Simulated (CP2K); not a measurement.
# Near-edge X-ray absorption of isoxazole by TDDFT

Where do the core excitations of isoxazole lie (C K and N K edges), and which settings decide that?

Program: CP2K 2026.2. Level of theory: linear-response TDDFT with core-valence separation, all-electron GAPW. Results are calculated unless marked as measured.

## (1) Starting point

Bond lengths: C1–C2 1.370 Å, C2–O3 1.357 Å, O3–N4 1.387 Å, C1–C5 1.406 Å, N4–C5 1.335 Å, C1–H6 1.079 Å, C2–H7 1.080 Å, C5–H8 1.081 Å. Angles: C1–C2–O3 109.6°, C1–C2–H7 134.8°, O3–C2–H7 115.6°, C2–C1–C5 103.8°, C2–C1–H6 127.5°, C5–C1–H6 128.7°, C2–O3–N4 109.2°, O3–N4–C5 105.2°, C1–C5–N4 112.1°, C1–C5–H8 129.1°, N4–C5–H8 118.9°.

## (2) Geometry

The start structure is a rough guess, built from the bonding pattern.

File run.inp:

```
&GLOBAL
  PROJECT mol
  RUN_TYPE GEO_OPT
  PRINT_LEVEL LOW
  PREFERRED_DIAG_LIBRARY SCALAPACK
&END GLOBAL
&MOTION
  &GEO_OPT
    OPTIMIZER BFGS
    MAX_ITER 60
    MAX_FORCE 6.0E-4
    MAX_DR 6.0E-3
    RMS_DR 3.0E-3
  &END GEO_OPT
&END MOTION
&FORCE_EVAL
  &DFT
    BASIS_SET_FILE_NAME BASIS_MOLOPT_UZH
    POTENTIAL_FILE_NAME POTENTIAL_UZH
    CHARGE 0
    &MGRID
      CUTOFF 320
      REL_CUTOFF 40
    &END MGRID
    &SCF
      EPS_SCF 1.0E-6
      MAX_SCF 60
    &END SCF
    &XC
      &XC_FUNCTIONAL PBE
      &END XC_FUNCTIONAL
    &END XC
  &END DFT
  &SUBSYS
    &CELL
      ABC 12 12 12
      PERIODIC XYZ
    &END CELL
    &TOPOLOGY
      &CENTER_COORDINATES
      &END CENTER_COORDINATES
    &END TOPOLOGY
    &COORD
      C     0.101900    0.707200   -0.317500
      C    -1.087100    0.126300    0.038500
      O    -0.854600   -1.106100    0.556500
      N     0.509700   -1.355600    0.547900
      C     1.063600   -0.260400    0.022000
      H     0.251500    1.681700   -0.755800
      H    -2.123100    0.427300   -0.003600
      H     2.138100   -0.220400   -0.088000
    &END COORD
    &KIND C
      BASIS_SET TZV2P-MOLOPT-PBE-GTH-q4
      POTENTIAL GTH-PBE-q4
    &END KIND
    &KIND O
      BASIS_SET TZV2P-MOLOPT-PBE-GTH-q6
      POTENTIAL GTH-PBE-q6
    &END KIND
    &KIND N
      BASIS_SET TZV2P-MOLOPT-PBE-GTH-q5
      POTENTIAL GTH-PBE-q5
    &END KIND
    &KIND H
      BASIS_SET TZV2P-MOLOPT-PBE-GTH-q1
      POTENTIAL GTH-PBE-q1
    &END KIND
  &END SUBSYS
&END FORCE_EVAL
```

Run with:

```sh
$ OMP_NUM_THREADS=2 cp2k.psmp -i run.inp -o run.out
```

Numbers of over 12 decimals in the logs are rounded to 6 here.

Output:

```text
 [... set-up and first SCF ...]
    17 DIIS/Diag.  0.90E-06    1.0     0.00000059       -44.7516088964 -4.55E-13
  *** SCF run converged in    17 steps ***
  Electronic density on regular grids:        -25.9999999834        0.0000000166
  Core density on regular grids:               25.9999999985       -0.0000000015
  Total charge density on r-space grids:        0.0000000150
  Total charge density g-space grids:           0.0000000150
  Overlap energy of the core charge distribution:               1.92974e-06
[...]
Total charge density on r-space grids:        0.0000000322
  Total charge density g-space grids:           0.0000000322
  Overlap energy of the core charge distribution:               1.81482e-06
  Self energy of the core charge distribution:               -110.603239
  Core Hamiltonian energy:                                     32.893882
  Hartree energy:                                              45.177563
  Exchange-correlation energy:                                -12.220695
  Total energy:                                               -44.752487
 ENERGY| Total FORCE_EVAL ( QS ) energy [hartree]            -44.752487
```

Run time: 2.4 min. Hardware: 2 threads of Arm Neoverse V1, shared host; peak memory 0.99 GiB; 4.1 min of CPU time.

The optimisation converged. Bond lengths (Å): C1–C2 1.364, C1–C5 1.424, C2–O3 1.355, O3–N4 1.416, N4–C5 1.321, C–H 1.083 to 1.087.

## (3) C K edge, PBEh(45%), aug-cc-pVDZ

One atom of each bonding pattern is excited: C1 (bonded to 2 C and H), C2 (bonded to C, O and H) and C5 (bonded to C, N and H).

File run.inp:

```
&GLOBAL
  PROJECT mol
  RUN_TYPE ENERGY
  PRINT_LEVEL LOW
  PREFERRED_DIAG_LIBRARY SCALAPACK
&END GLOBAL
&FORCE_EVAL
  &DFT
    BASIS_SET_FILE_NAME EMSL_BASIS_SETS
    POTENTIAL_FILE_NAME POTENTIAL
    AUTO_BASIS RI_XAS MEDIUM
    CHARGE 0
    &MGRID
      CUTOFF 300
      REL_CUTOFF 50
      NGRIDS 5
    &END MGRID
    &QS
      METHOD GAPW
    &END QS
    &POISSON
      PERIODIC NONE
      PSOLVER WAVELET
    &END POISSON
    &SCF
      SCF_GUESS ATOMIC
      EPS_SCF 1.0E-07
      MAX_SCF 60
    &END SCF
    &XC
      &XC_FUNCTIONAL
        &HYB_GGA_XC_PBEH
          _BETA 0.45
        &END HYB_GGA_XC_PBEH
      &END XC_FUNCTIONAL
      &HF
        FRACTION 0.45
        &MEMORY
          MAX_MEMORY 3000
        &END MEMORY
      &END HF
    &END XC
    &XAS_TDP
      &DONOR_STATES
        DEFINE_EXCITED BY_INDEX
        ATOM_LIST 1 2 5
        STATE_TYPES 1s 1s 1s
        N_SEARCH 5
        LOCALIZE
      &END DONOR_STATES
      TAMM_DANCOFF T
      N_EXCITED 30
      GRID C 150 200
      &KERNEL
        RI_REGION 3
        &XC_FUNCTIONAL
          &HYB_GGA_XC_PBEH
            _BETA 0.45
          &END HYB_GGA_XC_PBEH
        &END XC_FUNCTIONAL
        &EXACT_EXCHANGE
          FRACTION 0.45
        &END EXACT_EXCHANGE
      &END KERNEL
    &END XAS_TDP
    &LOCALIZE
    &END LOCALIZE
  &END DFT
  &SUBSYS
    &CELL
      ABC 13 13 13
      PERIODIC NONE
    &END CELL
    &TOPOLOGY
      &CENTER_COORDINATES
      &END CENTER_COORDINATES
    &END TOPOLOGY
    &COORD
      C     0.086438    0.710866   -0.321140
      C    -1.087220    0.117103    0.039659
      O    -0.853639   -1.111515    0.560975
      N     0.541649   -1.354293    0.549940
      C     1.066676   -0.261486    0.025378
      H     0.228974    1.689474   -0.762009
      H    -2.128914    0.417211   -0.003013
      H     2.146036   -0.207360   -0.089791
    &END COORD
    &KIND C
      BASIS_SET aug-cc-pVDZ
      POTENTIAL ALL
    &END KIND
    &KIND O
      BASIS_SET aug-cc-pVDZ
      POTENTIAL ALL
    &END KIND
    &KIND N
      BASIS_SET aug-cc-pVDZ
      POTENTIAL ALL
    &END KIND
    &KIND H
      BASIS_SET aug-cc-pVDZ
      POTENTIAL ALL
    &END KIND
  &END SUBSYS
&END FORCE_EVAL
```

Output:

```text
[banner, memory and clock lines left out]
 [... set-up lines ...]
 [... banner ...]
 TOTAL NUMBERS AND MAXIMUM NUMBERS
  Total number of            - Atomic kinds:                                   4
                             - Atoms:                                          8
                             - Shell sets:                                    55
                             - Shells:                                        60
                             - Primitive Cartesian functions:                106
                             - Cartesian basis functions:                    152
                             - Spherical basis functions:                    142
  Maximum angular momentum of the orbital basis functions:                     2
 SCF PARAMETERS         Density guess:                                    ATOMIC
                        max_scf:                                              60
                        max_scf_history:                                       0
                        max_diis:                                              4
                        eps_scf:                                        1.00E-07
                        eps_scf_history:                                0.00E+00
                        eps_diis:                                       1.00E-01
                        eps_eigval:                                     1.00E-05
                        level_shift [a.u.]:                             0.000000
                        Mixing method:                           DIRECT_P_MIXING
                        No outer SCF
 Extrapolation method: initial_guess
 Number of electrons:                                                         36
 Number of occupied orbitals:                                                 18
 Number of molecular orbitals:                                                18
 Number of orbital functions:                                                142
 Number of independent orbital functions:                                    142
 SCF WAVEFUNCTION OPTIMIZATION
  Step     Update method      Time    Convergence         Total energy    Change
     1 P_Mix/Diag. 0.40E+00    9.5     0.47952604      -247.1953553666 -2.47E+02
     2 P_Mix/Diag. 0.40E+00    2.4     0.25304378      -246.4646879832  7.31E-01
     3 P_Mix/Diag. 0.40E+00    2.4     0.15232228      -246.1332487771  3.31E-01
     4 P_Mix/Diag. 0.40E+00    2.4     0.09711778      -245.9748026711  1.58E-01
     5 DIIS/Diag.  0.76E-02    2.4     0.10464476      -245.8947817926  8.00E-02
     6 P_Mix/Diag. 0.40E+00    2.4     0.00662600      -245.7970396049  9.77E-02
     7 DIIS/Diag.  0.33E-03    2.4     0.00586381      -245.7970502122 -1.06E-05
     8 DIIS/Diag.  0.22E-03    2.4     0.00046950      -245.7970689897 -1.88E-05
     9 DIIS/Diag.  0.57E-03    2.4     0.00090098      -245.7970681354  8.54E-07
    10 DIIS/Diag.  0.37E-04    2.4     0.00026495      -245.7970692873 -1.15E-06
    11 DIIS/Diag.  0.44E-04    2.3     0.00014758      -245.7970692892 -1.85E-09
    12 DIIS/Diag.  0.69E-05    2.4     0.00000422      -245.7970692953 -6.16E-09
    13 DIIS/Diag.  0.46E-05    2.4     0.00000311      -245.7970692954 -8.31E-11
    14 DIIS/Diag.  0.20E-05    2.4     0.00000101      -245.7970692954 -1.74E-11
    15 DIIS/Diag.  0.20E-05    2.4     0.00000065      -245.7970692954 -1.14E-12
    16 DIIS/Diag.  0.18E-06    2.4     0.00000015      -245.7970692954 -7.67E-13
    17 DIIS/Diag.  0.11E-06    2.4     0.00000008      -245.7970692954 -1.14E-13
  *** SCF run converged in    17 steps ***
  Electronic density on regular grids:        -26.7064056048        9.2935943952
  Core density on regular grids:               36.0000000000       -0.0000000000
  Hard and soft densities (Lebedev):         -178.6961190933     -169.4025243404
  Total Rho_soft + Rho1_hard - Rho1_soft      -36.0000003577
  Total charge density (r-space):              -0.0000003577
  Total Rho_soft + Rho0_soft (g-space):        -0.0000004152
  Overlap energy of the core charge distribution:               6.75893e-06
  Self energy of the core charge distribution:               -212.279359
  Core Hamiltonian energy:                                    -34.744355
  Hartree energy:                                              75.236489
  Exchange-correlation energy:                                 -7.483718
  Hartree-Fock Exchange energy:                               -14.093192
  GAPW| Exc from hard and soft atomic rho1:                   -10.933979
  GAPW| local Eh = 1 center integrals:                        -41.498962
  Total energy:                                              -245.797069
  !===========================================================================!
  !                              XAS TDP                                      !
  !    Starting TDDFPT driven X-rays absorption spectroscopy calculations     !
  !===========================================================================!
  # Create and initialize the XAS_TDP environment
 LOCALIZE| The spread relative to a set of orbitals is computed
 LOCALIZE| Orbitals to be localized: Those with index between          1 and        5
 LOCALIZE| Spread defined by the Berry phase operator
 LOCALIZE| Optimal unitary transformation generated by Jacobi algorithm
  XAS_TDP| Reference calculation: Restricted Closed-Shell Kohn-Sham
  XAS_TDP| Tamm-Dancoff Approximation (TDA): On
  XAS_TDP| Transition Dipole Representation: VELOCITY
  XAS_TDP| EPS_PGF_XAS: 1.0E-05 (= EPS_PGF_ORB)
  XAS_TDP| EPS_FILTER: 1.0E-10
  XAS_TDP| Radial Grid(s) Info: Kind,  na,  nr
                                   C, 150, 200
  XAS_TDP| RI Region's Radius:  3.00 Ang
  XAS_TDP| XC Kernel Functional(s) used for the kernel:
 [... set-up lines ...]
  XAS_TDP| Exact Exchange Kernel: Yes
  EXACT_EXCHANGE| Scale: 0.450
  EXACT_EXCHANGE| Potential : Coulomb
  EXACT_EXCHANGE| EPS_SCREENING: 1.0E-08
  XAS_TDP| Overlap matrix occupation:  1.00
  # Localizing core orbitals for better identification
    Spread Functional     sum_in -w_i ln(|z_in|^2)    sum_in w_i(1-|z_in|^2)
                          sum_in w_i(1-|z_in|^2)/n
    Initial Spread (Berry) :                 0.4219494344        0.4215418556
                                             0.0843083711
    Localization by iterative Jacobi rotation
    Localization  for spin   1 converged in      2 iterations
    Spread Functional     sum_in -w_i ln(|z_in|^2)    sum_in w_i(1-|z_in|^2)
                          sum_in w_i(1-|z_in|^2)/n
    Total Spread (Berry) :                   0.4196394121        0.4192368193
                                             0.0838473639
  # Diagonalize localized MOs wrt the KS matrix in the subspace of each excited
    atom for better donor state identification.
  # Assign the relevant subset of the    5  lowest energy MOs to excited atoms
                    Associated    Associated        Distance to   MO spread (Ang^2)
  Spin  MO index    atom index     atom kind    MO center (Ang)   -w_i ln(|z_ij|^2)
     1         3             2             C          1.246E-04           2.756E-02
     1         4             5             C          5.407E-05           2.757E-02
     1         5             1             C          3.114E-05           2.758E-02
  # Integrating the xc kernel on the atomic grids ...
      Excited atom, natoms in RI_REGION:
                 1                    8
                 2                    7
                 5                    7
  # Computing the RI 3-center Coulomb integrals ...
  # Computing the RI 3-center Exchange integrals for batch    1(/   2) of 2 atoms of kind: C
  # Start of calculations for donor state of type 1s for atom   2 of kind C
    The following localized MO(s) have been associated with the donor state(s)
    based on the overlap with the components of a minimal STO basis:
                                             Spin   MO index     overlap(sum)
                                                1          3          0.99061
    The next best overlap for spin 1 is 0.00000 for MO with index    1
    Mulliken population analysis retricted to the associated MO(s) yields:
                                                  Spin  MO index     charge
                                                     1         3      0.990
    Calculations done:
    First singlet XAS excitation energy (eV):                282.432680
  # Start of calculations for donor state of type 1s for atom   5 of kind C
    The following localized MO(s) have been associated with the donor state(s)
    based on the overlap with the components of a minimal STO basis:
                                             Spin   MO index     overlap(sum)
                                                1          4          0.98995
    The next best overlap for spin 1 is 0.00000 for MO with index    1
    Mulliken population analysis retricted to the associated MO(s) yields:
                                                  Spin  MO index     charge
                                                     1         4      0.990
    Calculations done:
    First singlet XAS excitation energy (eV):                281.958746
  # Computing the RI 3-center Exchange integrals for batch    2(/   2) of 1 atoms of kind: C
  # Start of calculations for donor state of type 1s for atom   1 of kind C
    The following localized MO(s) have been associated with the donor state(s)
    based on the overlap with the components of a minimal STO basis:
                                             Spin   MO index     overlap(sum)
                                                1          5          0.98463
    The next best overlap for spin 1 is 0.00000 for MO with index    1
    Mulliken population analysis retricted to the associated MO(s) yields:
                                                  Spin  MO index     charge
                                                     1         5      0.984
    Calculations done:
    First singlet XAS excitation energy (eV):                282.063583
  !===========================================================================!
  !     End of TDDFPT driven X-rays absorption spectroscopy calculations      !
  !===========================================================================!
 ENERGY| Total FORCE_EVAL ( QS ) energy [hartree]           -245.797069
```

It took 61 s on 2 threads; peak memory 1.5 GiB.

142 basis functions. The leading line of an atom is its first one with 35 % of the strongest within 2.5 eV of its lowest line over the strength cut. The first lines with a strength over 0.0015, states within 0.01 eV together:

```
                     atom  energy (eV)  states  strength, one atom
 C1 (bonded to 2 C and H)       282.06       1              0.0375
                                283.81       1              0.0160
                                284.40       1              0.0106
                                285.69       1              0.0023
                                286.05       1              0.0022
                                286.17       1              0.0060
                                286.36       1              0.0037
C2 (bonded to C, O and H)       282.43       1              0.0578
                                286.03       1              0.0158
                                286.81       1              0.0032
                                286.91       1              0.0106
                                287.12       1              0.0049
                                287.72       1              0.0036
                                287.81       1              0.0028
C5 (bonded to C, N and H)       281.96       1              0.0526
                                285.17       1              0.0092
                                285.28       1              0.0119
                                286.25       1              0.0020
                                286.56       1              0.0017
                                286.93       1              0.0028
                                287.04       1              0.0037
```

On this uncorrected scale the thresholds (GW2X ionisation energy less its shift, from the run below) lie at C1 286.5, C2 288.2 and C5 287.3 eV; lines above them are discretised continuum.

Broadened with Gaussians of full width 0.5 eV, alike atoms added (oscillator strength per eV; rows of zeros left out):

```
E (eV)    sum     C1     C2     C5
281.50  0.012  0.002  0.000  0.010
281.75  0.085  0.024  0.001  0.061
282.00  0.177  0.067  0.014  0.097
282.25  0.162  0.048  0.075  0.039
282.50  0.116  0.009  0.103  0.004
282.75  0.036  0.000  0.036  0.000
283.00  0.003  0.000  0.003  0.000
283.25  0.001  0.001  0.000  0.000
283.50  0.010  0.010  0.000  0.000
283.75  0.029  0.029  0.000  0.000
284.00  0.024  0.024  0.000  0.000
284.25  0.019  0.019  0.000  0.000
284.50  0.018  0.018  0.000  0.000
284.75  0.009  0.005  0.000  0.003
285.00  0.022  0.000  0.000  0.022
285.25  0.039  0.001  0.000  0.038
285.50  0.023  0.003  0.001  0.018
285.75  0.022  0.007  0.012  0.003
286.00  0.047  0.016  0.029  0.002
286.25  0.043  0.020  0.018  0.005
286.50  0.027  0.013  0.008  0.006
286.75  0.050  0.018  0.023  0.009
287.00  0.067  0.023  0.030  0.013
287.25  0.038  0.014  0.015  0.009
287.50  0.036  0.011  0.011  0.014
287.75  0.052  0.010  0.021  0.021
288.00  0.046  0.013  0.015  0.018
288.25  0.044  0.021  0.007  0.015
288.50  0.037  0.014  0.014  0.009
288.75  0.033  0.006  0.022  0.004
289.00  0.040  0.005  0.031  0.004
289.25  0.044  0.005  0.033  0.006
289.50  0.037  0.005  0.016  0.016
289.75  0.034  0.007  0.004  0.022
290.00  0.023  0.009  0.005  0.010
290.25  0.017  0.007  0.007  0.003
290.50  0.020  0.003  0.005  0.012
290.75  0.036  0.003  0.003  0.029
291.00  0.027  0.004  0.002  0.022
291.25  0.015  0.007  0.001  0.007
291.50  0.012  0.007  0.003  0.002
291.75  0.010  0.003  0.006  0.001
292.00  0.013  0.006  0.006  0.002
292.25  0.041  0.023  0.013  0.005
292.50  0.065  0.026  0.027  0.012
292.75  0.043  0.008  0.024  0.011
293.00  0.025  0.002  0.015  0.008
```

[end of part 1 of 3]

[Banner, clock and machine lines of the logs are left out without a mark of their own.]

[Logs are printed without paths, hosts, clocks, repeated set-up lines and the standing remarks that a program may print on its own settings, such as how far it seeks lower states.]

[Hosts, paths, dates, database ids (printed as entryN), source tags and the programs' standing remarks are cut or masked in the printed files.]
